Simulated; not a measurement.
**Cs on Re(0001): change of the work function**

How does one ordered layer of Cs (fcc site) change the work function of Re(0001), and what dipole does each adsorbate carry?

Main program and level: unnamed code; plane-wave DFT, r2SCAN, built-in PAW, in the first sound run; inputs show where later runs differ.

Most raw output is cut from this account.

## Step 1: The structure

The cell holds 4 atoms: 4 Re. Cell: a = 2.760 Å, b = 2.760 Å, c = 24.686 Å, α = 90.0°, β = 90.0°, γ = 60.0°. Vacuum lies along c.

## Step 2: The clean slab

The bare slab comes first, as the zero from which every change is counted. The two lowest layers are held at bulk places and the upper ones relax. The dipole correction removes the false field that a one-sided slab makes across the periodic vacuum, so each face gets a flat vacuum level of its own.

File input.yaml:

```yaml
crystal:
  lattice:
    - [2.76, 0.0, 0.0]
    - [1.38, 2.3902301144, 0.0]
    - [0.0, 0.0, 24.6861]
  atoms:
    - { symbol: Re, position: [0.6666666667, 0.6666666667, 0.3645776368] }
    - { symbol: Re, position: [0.0, 0.0, 0.4548592123] }
    - { symbol: Re, position: [0.6666666667, 0.6666666667, 0.5451407877] }
    - { symbol: Re, position: [0.0, 0.0, 0.6354223632] }
kpoints:
  mp_grid: { grid: [12, 12, 1] }
hamiltonian:
  xc: r2scan
scf:
  occupations: { method: fermi_dirac, width: 0.1 }
  convergence: { dr2_threshold: 1.0e-08 }
efield:
  axis: 3
  dipole_correction: true
  ramp_position: 0.97
  ramp_width: 0.06
relax:
  f_tol: 0.02
  max_steps: 60
  constraints: [{ sites: [0, 1] }]
output:
  write_potential: true
  write_density: true
  volumetric_format: npy
```

Run with:

```
> dft run input.yaml --threads 4 --pin off --max-ram 12288MiB --backend cpu --events-out ev --progress --plain --runs-dir out
```

It took 35 s on 4 threads of Arm Neoverse V1, shared host; peak memory 0.89 GiB; 2.2 min of CPU time.

Relaxation path:

| step | energy less that of the first step (eV) | largest force component (eV/Å) |
| --- | --- | --- |
| 1 | 0.0000 | 1.6165 |
| 2 | 0.1154 | 3.0599 |
| 3 | -0.1047 | 0.4781 |
| 4 | -0.1122 | 0.0038 |

Relaxation step 2 was tried and not accepted.

Forces are held to the 6 operations that the run works with; a distortion that breaks them can't arise in this run.

The atoms that moved most (Å):

| atom | dx | dy | dz | length |
| --- | --- | --- | --- | --- |
| Re3 | 0.000 | 0.000 | 0.071 | 0.071 |
| Re4 | 0.000 | 0.000 | -0.068 | 0.068 |

Final coordinates:

```cif
data_structure
_symmetry_space_group_name_H-M 'P 1'
_symmetry_Int_Tables_number 1
_cell_length_a 2.7600
_cell_length_b 2.7600
_cell_length_c 24.6861
_cell_angle_alpha 90.000
_cell_angle_beta 90.000
_cell_angle_gamma 60.000
_cell_volume 162.86
loop_
_atom_site_label
_atom_site_type_symbol
_atom_site_fract_x
_atom_site_fract_y
_atom_site_fract_z
_atom_site_occupancy
Re1 Re 0.66667 0.66667 0.36458 1
Re2 Re 0.00000 0.00000 0.45486 1
Re3 Re 0.66667 0.66667 0.54803 1
Re4 Re 0.00000 0.00000 0.63267 1
```

This step gave:

| Quantity | Value |
| --- | --- |
| energy at zero smearing | -43520.8828 eV |
| work function, upper face | 4.994 eV |
| work function, lower face | 5.197 eV |
| dipole along the normal | 0.007427 e·Å |
| step between the vacuum levels | -0.2037 eV |

Running mean over 2.2287 Å of the planar mean; the ramp of the sawtooth is left out. The electron's electrostatic potential energy less the Fermi level by z:

z (Å), electron's electrostatic potential energy less the Fermi level (eV) and a bar from the least value:
```
      3.0        5.2 ##############################
      3.5        5.2 ##############################
      4.0        5.2 ##############################
      4.5        5.2 ##############################
      5.0        5.2 ##############################
      5.5        5.2 ##############################
      6.0        5.1 ##############################
      6.5        4.8 #############################
      7.0        3.7 ############################
      7.5        0.2 ######################
      8.0       -6.0 #############
      8.5      -11.1 #####
      9.0      -12.8 ###
      9.5      -13.0 ###
     10.0      -13.1 ##
     10.5      -13.1 ##
     11.0      -13.2 ##
     11.5      -13.0 ###
     12.0      -12.6 ###
     12.5      -12.4 ####
     13.0      -12.8 ###
     13.5      -13.3 ##
     14.0      -14.1 #
     14.5      -14.7 
     15.0      -14.3 #
     15.5      -13.2 ##
     16.0      -11.8 ####
     16.5       -7.5 ###########
     17.0       -1.2 ####################
     17.5        3.1 ###########################
     18.0        4.5 #############################
     18.5        4.8 #############################
     19.0        5.0 ##############################
     19.5        5.0 ##############################
     20.0        5.0 ##############################
     20.5        5.0 ##############################
     21.0        5.0 ##############################
     21.5        5.0 ##############################
```

The relaxation took 4 steps and lowered the energy by 0.11 eV; the largest force on the free atoms ends at 0.0038 eV/Å.

The work function of the upper face is 4.99 eV.

## Step 3: Adsorbate added

System of this step: Cs/Re(0001). The cell holds 17 atoms: 16 Re and 1 Cs. Its edges and angles: a = 5.520 Å, b = 5.520 Å, c = 28.447 Å, α = 90.0°, β = 90.0°, γ = 60.0°. Vacuum lies along c.

The clean slab as it ended is repeated in the plane and the adsorbate is set on one face; the cell's size fixes the coverage, and the k-mesh shrinks with it to keep the sampling density about even. Adsorbate and upper layers relax, since the dipole depends on the height.

File input.yaml:

```yaml
crystal:
  lattice:
    - [5.5199999999, 0.0, 0.0]
    - [2.76, 4.7804602288, 0.0]
    - [0.0, 0.0, 28.4473905922]
  atoms:
    - { symbol: Re, position: [0.3333333333, 0.3333333333, 0.3163734815] }
    - { symbol: Re, position: [0.0, 0.0, 0.3947181013] }
    - { symbol: Re, position: [0.3333333333, 0.3333333333, 0.4755667039] }
    - { symbol: Re, position: [0.0, 0.0, 0.5490211412] }
    - { symbol: Re, position: [0.3333333333, 0.8333333333, 0.3163734815] }
    - { symbol: Re, position: [0.0, 0.5, 0.3947181013] }
    - { symbol: Re, position: [0.3333333333, 0.8333333333, 0.4755667039] }
    - { symbol: Re, position: [0.0, 0.5, 0.5490211412] }
    - { symbol: Re, position: [0.8333333333, 0.3333333333, 0.3163734815] }
    - { symbol: Re, position: [0.5, 0.0, 0.3947181013] }
    - { symbol: Re, position: [0.8333333333, 0.3333333333, 0.4755667039] }
    - { symbol: Re, position: [0.5, 0.0, 0.5490211412] }
    - { symbol: Re, position: [0.8333333333, 0.8333333333, 0.3163734815] }
    - { symbol: Re, position: [0.5, 0.5, 0.3947181013] }
    - { symbol: Re, position: [0.8333333333, 0.8333333333, 0.4755667039] }
    - { symbol: Re, position: [0.5, 0.5, 0.5490211412] }
    - { symbol: Cs, position: [0.1666666667, 0.1666666667, 0.6836265185] }
kpoints:
  mp_grid: { grid: [6, 6, 1] }
hamiltonian:
  xc: r2scan
scf:
  occupations: { method: fermi_dirac, width: 0.1 }
  convergence: { dr2_threshold: 1.0e-08 }
efield:
  axis: 3
  dipole_correction: true
  ramp_position: 0.97
  ramp_width: 0.06
relax:
  f_tol: 0.02
  max_steps: 60
  constraints: [{ sites: [0, 1, 4, 5, 8, 9, 12, 13] }]
output:
  bader: true
  dos: { projected: true, e_range: [-8, 4] }
  write_potential: true
  write_density: true
  volumetric_format: npy
  elf: true
```

The job ended after 8.1 min (4 threads; peak memory 4.8 GiB; 32 min of CPU time).

The steps of the relaxation:

| step | energy less that of the first step (eV) | largest force component (eV/Å) |
| --- | --- | --- |
| 1 | 0.0000 | 0.5611 |
| 2 | -0.0473 | 0.5346 |
| 3 | -0.1415 | 0.4002 |
| 4 | -0.1997 | 0.1696 |
| 5 | -0.2088 | 0.0781 |
| 6 | -0.2104 | 0.0192 |

Forces are held to the 6 operations that the run works with; a distortion that breaks them can't arise in this run.

The atoms that moved most (Å):

| atom | dx | dy | dz | length |
| --- | --- | --- | --- | --- |
| Cs17 | 0.000 | 0.000 | -0.577 | 0.577 |
| Re16 | 0.000 | 0.000 | 0.026 | 0.026 |
| Re8 | 0.000 | 0.010 | 0.009 | 0.014 |
| Re12 | 0.009 | -0.005 | 0.009 | 0.014 |
| Re4 | -0.009 | -0.005 | 0.009 | 0.014 |
| Re7 | 0.000 | -0.003 | 0.010 | 0.011 |
| Re11 | -0.002 | 0.001 | 0.010 | 0.011 |
| Re3 | 0.002 | 0.001 | 0.010 | 0.011 |

Numbers from this step:

```
energy at zero smearing        : -179770.8296 eV
work function, upper face      : 1.610 eV
work function, lower face      : 5.188 eV
dipole along the normal        : 0.5217 e·Å
step between the vacuum levels : -3.578 eV
```

Running mean over 2.2287 Å of the planar mean; the ramp of the sawtooth is left out. The electron's electrostatic potential energy less the Fermi level by z:

| z (Å) | electron's electrostatic potential energy less the Fermi level (eV) |
| --- | --- |
| 3.5 | 5.19 |
| 4.0 | 5.19 |
| 4.5 | 5.19 |
| 5.0 | 5.18 |
| 5.5 | 5.16 |
| 6.0 | 5.07 |
| 6.5 | 4.77 |
| 7.0 | 3.71 |
| 7.5 | 0.179 |
| 8.0 | -5.96 |
| 8.5 | -11.1 |
| 9.0 | -12.8 |
| 9.5 | -13.0 |
| 10.0 | -13.1 |
| 10.5 | -13.2 |
| 11.0 | -13.2 |
| 11.5 | -13.0 |
| 12.0 | -12.5 |
| 12.5 | -12.3 |
| 13.0 | -12.7 |
| 13.5 | -13.3 |
| 14.0 | -14.1 |
| 14.5 | -14.7 |
| 15.0 | -14.3 |
| 15.5 | -13.3 |
| 16.0 | -12.0 |
| 16.5 | -8.06 |
| 17.0 | -2.69 |
| 17.5 | 0.100 |
| 18.0 | -0.329 |
| 18.5 | -1.56 |
| 19.0 | -2.22 |
| 19.5 | -1.92 |
| 20.0 | -1.01 |
| 20.5 | 0.0567 |
| 21.0 | 0.838 |
| 21.5 | 1.18 |
| 22.0 | 1.35 |
| 22.5 | 1.46 |
| 23.0 | 1.52 |
| 23.5 | 1.56 |
| 24.0 | 1.58 |
| 24.5 | 1.60 |
| 25.0 | 1.60 |

The density of states has structure finer than the step of the table below, so its rows give means over 0.5 eV, whole bins alone (the curve runs from -8 to 1.98 eV). Peaks (eV: height): -1.50: 36.9, -1.44: 34.1, -1.35: 34.4, -1.17: 30.9, -0.30: 40.0, 0.93: 36.0, 1.92: 39.7.

Table of density of states by energy, zero at the Fermi level; means over each step:

| energy (eV) | density of states (states/eV a cell) |
| --- | --- |
| -7.5 | 1.91 |
| -7.0 | 2.46 |
| -6.5 | 6.52 |
| -6.0 | 12.7 |
| -5.5 | 14.4 |
| -5.0 | 14.7 |
| -4.5 | 13.8 |
| -4.0 | 15.5 |
| -3.5 | 14.4 |
| -3.0 | 8.86 |
| -2.5 | 19.4 |
| -2.0 | 18.6 |
| -1.5 | 25.3 |
| -1.0 | 24.1 |
| -0.5 | 21.2 |
| 0.0 | 11.9 |
| 0.5 | 9.48 |
| 1.0 | 16.5 |
| 1.5 | 14.6 |

Projected DOS per atom over height of the atomic layer and energy from the Fermi level. Layers: Re4 Re4 Re4 Re4 Cs from below.

Values in states/eV, 22 rows by 5 columns, each cell a mean:
```
1.23 0.81 0.69 1.03 0.35
0.88 0.51 0.50 0.75 0.33
1.05 0.75 0.68 0.98 0.58
0.49 0.49 0.39 0.48 0.77
1.02 0.89 0.64 0.69 0.26
1.35 1.20 1.08 1.13 0.28
1.53 1.04 1.28 1.66 0.33
1.95 1.19 1.46 2.11 0.18
1.26 0.78 0.79 1.33 0.10
1.51 1.26 0.94 1.30 0.08
0.69 0.69 0.75 0.85 0.06
0.94 1.06 0.91 0.80 0.04
0.70 0.88 0.70 0.73 0.01
0.95 1.07 0.96 0.95 0.01
0.68 0.71 0.79 0.77 0.00
0.94 1.15 1.09 0.80 0.01
0.63 0.93 1.12 0.85 0.02
0.47 0.95 1.06 0.69 0.02
0.28 0.55 0.66 0.35 0.02
0.16 0.26 0.30 0.21 0.02
0.10 0.15 0.15 0.11 0.01
0.09 0.16 0.16 0.10 0.01
```
Columns: height of the atomic layer (Å) from 9 to 18.9 (not evenly spaced); rows upwards: energy from the Fermi level (eV) from -7.96 to 1.95.

Electrostatic potential energy in the ca plane at fractional y = 0.000, with atoms of Re within 0.2 Å of it. With pseudopotentials it is smooth inside the atoms' cores, unlike the true potential.

Ten even steps from '0' (-59 eV) to '9' (9 eV), each cell a mean:
```
99961001699999972001589999999999999999999999
88985225899888985224799999999999999999999999
68998778998657898778999999999999999999999999
57999889998546899999999999999999999999999999
68998778998667898778999999999999999999999999
88985225899888985224799999999999999999999999
99961001699999972001589999999999999999999999
99961001599999971000589999999999999999999999
89973003799989984102699998888999999999999999
78987557898777897557899987667899999999999999
57999889998656899889999986556899999999999999
57999889998656899889999986556899999999999999
78987557898778897556899987667899999999999999
89973003799989984002699998888999999999999999
99961001599999971000589999999999999999999999
```
Columns run along c (16.0 Å, from fractional 0.33 to 0.89 of the cell; values clipped at the 3rd and 97th percentile), rows up along a (5.5 Å). Atoms in or near the plane, at fractional coordinates: Re at (0.39, 0.00), Re at (0.55, 0.00), Re at (0.39, 0.50), Re at (0.55, 0.50).

ELF in the ca plane at fractional y = 0.000, with atoms of Re within 0.2 Å of it. It is the smooth field of the valence electrons, not physical close to the nuclei.

Ten even steps from '0' (0.02) to '9' (0.89), each cell a mean:
```
34337777335433436767411000011000000011110000
23434664233222444665211100000000000111110000
32332333332343243333333321000000001121110000
42343334422453233334444331000000011221110000
32332333332342343333333321000000001121110000
23434664233222444665211100000000000111110000
34337667335433436767411000011000000011110000
44337557435434436647510002565410000011110000
33436776334323435777310027998741000001110000
22433443332232343443221159999863000001110000
42343333332443233334431179999974100001110000
42343333332443233334431179999974100001110000
22433443332232343443221159999863000001110000
33436776334323435777310026898741000001110000
44337557435434436647510002565410000011110000
```
Columns run along c (16.0 Å, from fractional 0.33 to 0.89 of the cell), rows up along a (5.5 Å). Atoms in or near the plane, at fractional coordinates: Re at (0.39, 0.00), Re at (0.55, 0.00), Re at (0.39, 0.50), Re at (0.55, 0.50).

Valence density in the ca plane at fractional y = 0.000, with atoms of Re within 0.2 Å of it. It is the smooth field of the valence electrons, not physical close to the nuclei.

Values in e/Å³, 8 rows by 16 columns, each cell a mean:
```
0.4 2.2 3.9 0.4 0.4 0.8 4.6 1.2 0.0 0.0 0.0 0.0 0.0 0.0 0.0 0.0
0.8 0.4 0.6 0.4 1.2 0.5 0.7 0.3 0.0 0.0 0.0 0.0 0.0 0.0 0.0 0.0
0.6 0.7 1.1 0.4 0.9 0.5 1.3 0.4 0.0 0.0 0.0 0.0 0.0 0.0 0.0 0.0
0.4 2.8 4.9 0.5 0.4 0.9 5.7 1.6 0.1 0.0 0.0 0.0 0.0 0.0 0.0 0.0
0.4 2.2 3.9 0.4 0.4 0.7 4.4 1.2 0.1 0.3 0.2 0.0 0.0 0.0 0.0 0.0
0.8 0.4 0.6 0.4 1.1 0.5 0.6 0.3 0.1 0.8 0.6 0.1 0.0 0.0 0.0 0.0
0.6 0.7 1.1 0.4 0.9 0.5 1.2 0.4 0.1 0.7 0.5 0.0 0.0 0.0 0.0 0.0
0.4 2.8 4.9 0.5 0.4 0.9 5.6 1.6 0.1 0.2 0.1 0.0 0.0 0.0 0.0 0.0
```
Columns run along c (16.0 Å, from fractional 0.33 to 0.89 of the cell), rows up along a (5.5 Å). Atoms in or near the plane, at fractional coordinates: Re at (0.39, 0.00), Re at (0.55, 0.00), Re at (0.39, 0.50), Re at (0.55, 0.50).

The relaxation took 6 steps and lowered the energy by 0.21 eV; the largest force on the free atoms ends at 0.019 eV/Å.

By hand: a sheet of dipoles makes a step −p/(ε₀A) in the electron's potential. With e/ε₀ = 180.95 V·Å, p = 0.5217 e·Å and A = 26.39 Å², that is −180.95 × (0.5217) / 26.39 = -3.577 eV, and the two vacuum levels of the run differ by -3.578 eV.

The covered face has 1.61 eV, -3.38 eV against the clean one; the bare back face has moved by -0.01 eV, a measure of how thin the slab is.

## Step 4: Work function against coverage

This step: plane-wave DFT, r2SCAN, built-in PAW; work function against coverage.

The runs are now put side by side.

This step gave:

| Property | Result |
| --- | --- |
| work function of the clean face | 4.994 eV |
| largest change of the work function | -3.383 eV |

Table of work function of the covered face by coverage:

| coverage (adsorbates/nm²) | work function of the covered face (eV) |
| --- | --- |
| 0.00 | 4.99 |
| 3.79 | 1.61 |

The dipole per adsorbate comes from the change of the cell's dipole. Coverage, by row:

| coverage (1/nm²) | coverage (ML) | work function (eV) | change (eV) | dipole per adsorbate, positive end outwards (debye) | mean height of the added atoms over the highest substrate atom (Å) |
| --- | --- | --- | --- | --- | --- |
| 3.79 | 0.25 | 1.61 | -3.383 | 2.363 | 3.226 |

## Step 5: The slab at 0.25 ML, atoms frozen

This step: plane-wave DFT, r2SCAN, built-in PAW.

To see where the charge goes, the covered slab, the bare substrate and the adsorbate layer are each run at the same frozen positions and on the same grid.

File input.yaml:

```yaml
crystal:
  lattice:
    - [5.5199999999, 0.0, 0.0]
    - [2.76, 4.7804602288, 0.0]
    - [0.0, 0.0, 28.4473905922]
  atoms:
    - { symbol: Re, position: [0.3333333333, 0.3333333333, 0.3163734815] }
    - { symbol: Re, position: [0.0, 0.0, 0.3947181013] }
    - { symbol: Re, position: [0.3336276419, 0.3336276419, 0.4759334707] }
    - { symbol: Re, position: [-0.0010899222, -0.0010899222, 0.5493266281] }
    - { symbol: Re, position: [0.3333333333, 0.8333333333, 0.3163734815] }
    - { symbol: Re, position: [0.0, 0.5, 0.3947181013] }
    - { symbol: Re, position: [0.3336276419, 0.8327447161, 0.4759334707] }
    - { symbol: Re, position: [-0.0010899222, 0.5021798444, 0.5493266281] }
    - { symbol: Re, position: [0.8333333333, 0.3333333333, 0.3163734815] }
    - { symbol: Re, position: [0.5, 0.0, 0.3947181013] }
    - { symbol: Re, position: [0.8327447161, 0.3336276419, 0.4759334707] }
    - { symbol: Re, position: [0.5021798444, -0.0010899222, 0.5493266281] }
    - { symbol: Re, position: [0.8333333333, 0.8333333333, 0.3163734815] }
    - { symbol: Re, position: [0.5, 0.5, 0.3947181013] }
    - { symbol: Re, position: [0.8333333333, 0.8333333333, 0.4758240771] }
    - { symbol: Re, position: [0.5, 0.5, 0.5499394192] }
    - { symbol: Cs, position: [0.1666666667, 0.1666666667, 0.6633301428] }
kpoints:
  mp_grid: { grid: [6, 6, 1] }
hamiltonian:
  xc: r2scan
scf:
  occupations: { method: fermi_dirac, width: 0.1 }
  convergence: { dr2_threshold: 1.0e-08 }
efield:
  axis: 3
  dipole_correction: true
  ramp_position: 0.97
  ramp_width: 0.06
output:
  write_potential: true
  write_density: true
  volumetric_format: npy
```

Run time: 94 s. Hardware: 4 threads; peak memory 4.4 GiB; 6.1 min of CPU time.

Numbers from this step:

```
step between the vacuum levels : -3.577 eV
```

The work function of the upper face is 1.61 eV.

## Step 6: The substrate of the 0.25 ML cell alone

System of this step: Cs/Re(0001), substrate alone, atoms held. The cell holds 16 atoms: 16 Re. Cell: a = 5.520 Å, b = 5.520 Å, c = 28.447 Å, α = 90.0°, β = 90.0°, γ = 60.0°. Vacuum lies along c.

The second part, atoms unmoved.

input.yaml: that of step 5 with these lines changed.

```diff
@@ -22,3 +22,2 @@
     - { symbol: Re, position: [0.5, 0.5, 0.5499394192] }
-    - { symbol: Cs, position: [0.1666666667, 0.1666666667, 0.6633301428] }
 kpoints:
```

Elapsed: 72 s, on 4 threads; peak memory 4.2 GiB; 4.7 min of CPU time.

This step gave:

* energy at zero smearing: -174083.5219 eV
* work function, upper face: 5.004 eV
* work function, lower face: 5.201 eV
* dipole along the normal: 0.02873 e·Å
* step between the vacuum levels: -0.1970 eV

The work function of the upper face is 5.00 eV.

## Step 7: The adsorbate layer of the 0.25 ML cell alone

System of this step: Cs/Re(0001), adsorbate layer alone, atoms held. The cell holds 1 atom: 1 Cs. Its edges and angles: a = 5.520 Å, b = 5.520 Å, c = 28.447 Å, α = 90.0°, β = 90.0°, γ = 60.0°. Vacuum lies along c.

The third part; a free layer of atoms may carry a moment, so spin is on.

input.yaml, the sections that differ from step 6:

```yaml
crystal:
  lattice:
    - [5.5199999999, 0.0, 0.0]
    - [2.76, 4.7804602288, 0.0]
    - [0.0, 0.0, 28.4473905922]
  atoms:
    - { symbol: Cs, position: [0.1666666667, 0.1666666667, 0.6633301428], spin: 1.0 }
magnetization:
  spin_polarized: true
# kpoints, hamiltonian, scf, efield, output: as in step 6
```

Run time: 42 s. Hardware: 4 threads; peak memory 2.3 GiB.

Numbers from this step:

- energy at zero smearing: -5685.7107 eV
- work function, upper face: 2.154 eV
- dipole along the normal: 1.51e-5 e·Å

At this spacing and smearing the free layer keeps no moment.

[end of part 1 of 2]

[Logs are printed without paths, hosts, clocks, repeated set-up lines and the standing remarks that a program may print on its own settings, such as how far it seeks lower states.]

[Hosts, paths, dates, database ids (printed as entryN), source tags and the programs' standing remarks are cut or masked in the printed files.]

[Maps of the electrostatic potential energy from the program leave out the sawtooth potential of an applied field or a dipole correction, so their vacuum need not be flat; planar profiles and work functions include it.]

[The density of states shown here was stored with 400 of the rows of the run's finer table, so its peaks can read low, often by over a quarter, or be missed, and its means over a window can be off by a tenth or more.]
